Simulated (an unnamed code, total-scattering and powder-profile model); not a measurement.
# A powder scan of Sn2As3Ru2

Simulated profile: kinematic lines, pseudo-Voigt shape with a Gaussian part from the instrument and a Lorentzian part 0.9λ/(D cos θ) + 4ε tan θ from the sample; no absorption or asymmetry.

Set-up: Cu Kα1+Kα2 X-rays, λ = 1.5406 Å (Kα1); 5° to 65° in steps of 0.01°; instrument width H² = U tan²θ + V tan θ + W with U = 0.0134, V = -0.00207, W = 0.0109 deg²; strongest peak 30000 counts, Poisson noise, background 5 % of it at low angle. The phase is pure Sn2As3Ru2. The structure is made up (other elements in a known structure type) and was relaxed with DFT (r2SCAN) in that symmetry; it need not be stable. Peaks picked from the smoothed scan:

| 2θ (°) | height | FWHM (°) |
| --- | --- | --- |
| 7.893 | 32.6 | 0.155 |
| 15.821 | 7.5 | 0.166 |
| 23.800 | 0.7 | 0.208 |
| 27.220 | 1.0 | 0.168 |
| 27.608 | 1.4 | 0.199 |
| 29.132 | 23.5 | 0.186 |
| 30.212 | 4.4 | 0.187 |
| 31.923 | 2.4 | 0.182 |
| 32.986 | 100.0 | 0.198 |
| 34.604 | 3.3 | 0.196 |
| 38.256 | 19.4 | 0.210 |
| 40.254 | 34.9 | 0.219 |
| 44.533 | 5.1 | 0.231 |
| 46.827 | 4.4 | 0.212 |
| 47.834 | 45.3 | 0.241 |
| 48.734 | 5.5 | 0.225 |
| 50.698 | 1.4 | 0.249 |
| 51.589 | 3.2 | 0.264 |
| 54.082 | 6.3 | 0.260 |
| 56.979 | 2.5 | 0.255 |
| 57.558 | 0.8 | 0.221 |
| 58.661 | 1.6 | 0.163 |
| 59.313 | 13.3 | 0.285 |
| 61.952 | 2.2 | 0.275 |
| 62.824 | 3.3 | 0.295 |
| 64.227 | 9.1 | 0.298 |

Picked widths are read at half the prominence, so those of peaks with close neighbours or at the end of the range are artefacts. Each line has a Kα2 partner, which isn't picked apart here.

**Task.** Index the well-separated peaks and refine the cell.

On hexagonal axes (1/d² = 4(h² + hk + k²)/(3a²) + l²/c²) the peaks free of neighbours at other d are 7.893° = 003, 15.821° = 006, 29.132° = 104, 30.212° = 015, 31.923° = 0 0 12, 32.986° = 107, 34.604° = 018, 38.256° = 1 0 10, 44.533° = 1 0 13, 46.827° = 0 1 14, 47.834° = 110, 51.589° = 1 0 16, 56.979° = 024, 61.952° = 0 1 20, 62.824° = 0 2 10. Least squares on the picked positions gives a = 3.8000 Å, c = 33.6025 Å, r.m.s. 0.0090° in 2θ. The other picked peaks are weak, overlap or lie at the end of the range, and are left out of the fit. Where Kα1 and Kα2 aren't resolved the maximum lies above the Kα1 position, which biases the cell low.

The simulation used a = 3.8009 Å, c = 33.6049 Å in R-3m, with crystallites of 100 nm; 33 lines above 0.2 % of the strongest lie in the range and 26 maxima were picked. The fitted edges miss the true ones by up to 0.0024 Å.

All indices obey -h+k+l=3n, so the lattice is rhombohedrally centred (R). The space group sets no further condition on zones or rows. Absences alone leave R3, R-3, R32, R3m and R-3m; intensities must choose among them.

Cost of the run (unnamed code, cell relaxation, r2SCAN, Sn2As3Ru2, 7 atoms, k-mesh 8×8×8, cutoff 500 eV): 77 s of wall time on 4 threads of Intel Xeon 6975P-C (Granite Rapids), shared host.

[A formula made up here can match a known compound.]
